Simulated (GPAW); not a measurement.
A computed O K-edge spectrum of one site in a crystal of O and Zr, with its zero at a photon energy of about 526.7 eV (raw 535.6 eV, less 8.8 eV of added terms; LDA puts this hole about 4 eV below PBE, itself good to a few eV). Method: GPAW, LDA, excited-electron core hole (neutral cell) in a small cell, dipole transitions, broadening that rises with energy.

Energy from the bottom of the conduction band, which holds the excited electron; intensity scaled to a mean of 1 over the first 20 eV:

```tsv
E (eV)	intensity
-2.0	0.00
-1.5	0.00
-1.0	0.00
-0.5	0.07
0.0	0.79
0.5	1.78
1.0	1.07
1.5	0.30
2.0	0.11
2.5	0.53
3.0	1.75
3.5	2.91
4.0	3.20
4.5	1.94
5.0	1.06
5.5	0.84
6.0	0.76
6.5	0.68
7.0	0.58
7.5	0.48
8.0	0.37
8.5	0.30
9.0	0.39
9.5	0.71
10.0	1.13
10.5	1.41
11.0	1.47
11.5	1.41
12.0	1.33
12.5	1.27
13.0	1.20
13.5	1.07
14.0	0.94
14.5	0.87
15.0	0.85
15.5	0.86
16.0	0.85
16.5	0.80
17.0	0.72
17.5	0.64
18.0	0.58
18.5	0.57
19.0	0.62
19.5	0.71
20.0	0.83
20.5	0.95
21.0	1.06
21.5	1.14
22.0	1.15
22.5	1.10
23.0	1.00
23.5	0.87
24.0	0.74
24.5	0.63
25.0	0.54
25.5	0.50
26.0	0.47
26.5	0.47
27.0	0.47
27.5	0.47
28.0	0.48
28.5	0.49
29.0	0.52
29.5	0.57
```

Q: Which coordination does this site have?

A K edge sees empty p states; the first features are O p mixed into the empty d states of the Zr neighbours, and the broad ones above probably into the cations' higher empty bands. It is atom 2 of ZrO2 (fluorite (ZrO2)1-x(TiO2)x, x = 0, Fm-3m), with 4 Zr at 2.20 Å (tetrahedral). Its main maxima below 24 eV lie at 0.5 eV (1.78), 3.8 eV (3.28), 10.9 eV (1.47) and 21.9 eV (1.16). A near-edge spectrum doesn't fix the structure by itself; it is matched against candidates. The holes are only 5.1 Å apart, so the shape is probably not converged with cell size; no larger cell was run here. The mesh is coarse (0.25 Å⁻¹ between points), so small maxima may be mesh ripples. Lifetime broadening is put in by hand, and intensities beyond about 20 eV depend on it and on the partial waves.

Measured cost of the runs behind these results (GPAW, LDA, ZrO2, 24 atoms, cutoff 500 eV), all on 4 MPI ranks of Arm Neoverse V1, shared host:

| run | k-mesh | spectrum's k-mesh | empty bands | core hole | wall time |
| --- | --- | --- | --- | --- | --- |
| SCF | 3×5×5 | – | – | – | 5.4 min |
| core-level spectrum | 2×4×4 | 3×5×5 | 176 | XCH | 8.5 min |

[Banner, clock and machine lines of the logs are left out without a mark of their own.]

[Logs are printed without paths, hosts, clocks, repeated set-up lines and the standing remarks that a program may print on its own settings, such as how far it seeks lower states.]

[Hosts, paths, dates, database ids (printed as entryN), source tags and the programs' standing remarks are cut or masked in the printed files.]

[Lists of maxima count a maximum above −3 eV only where it reaches 4 % of the highest in the window and stands out from its surroundings by 2 % of it (1.5 % where it reaches 55 %); shoulders and weaker maxima are passed over, and of the rest the first, up to two pre-edge ones and the few strongest are named.]
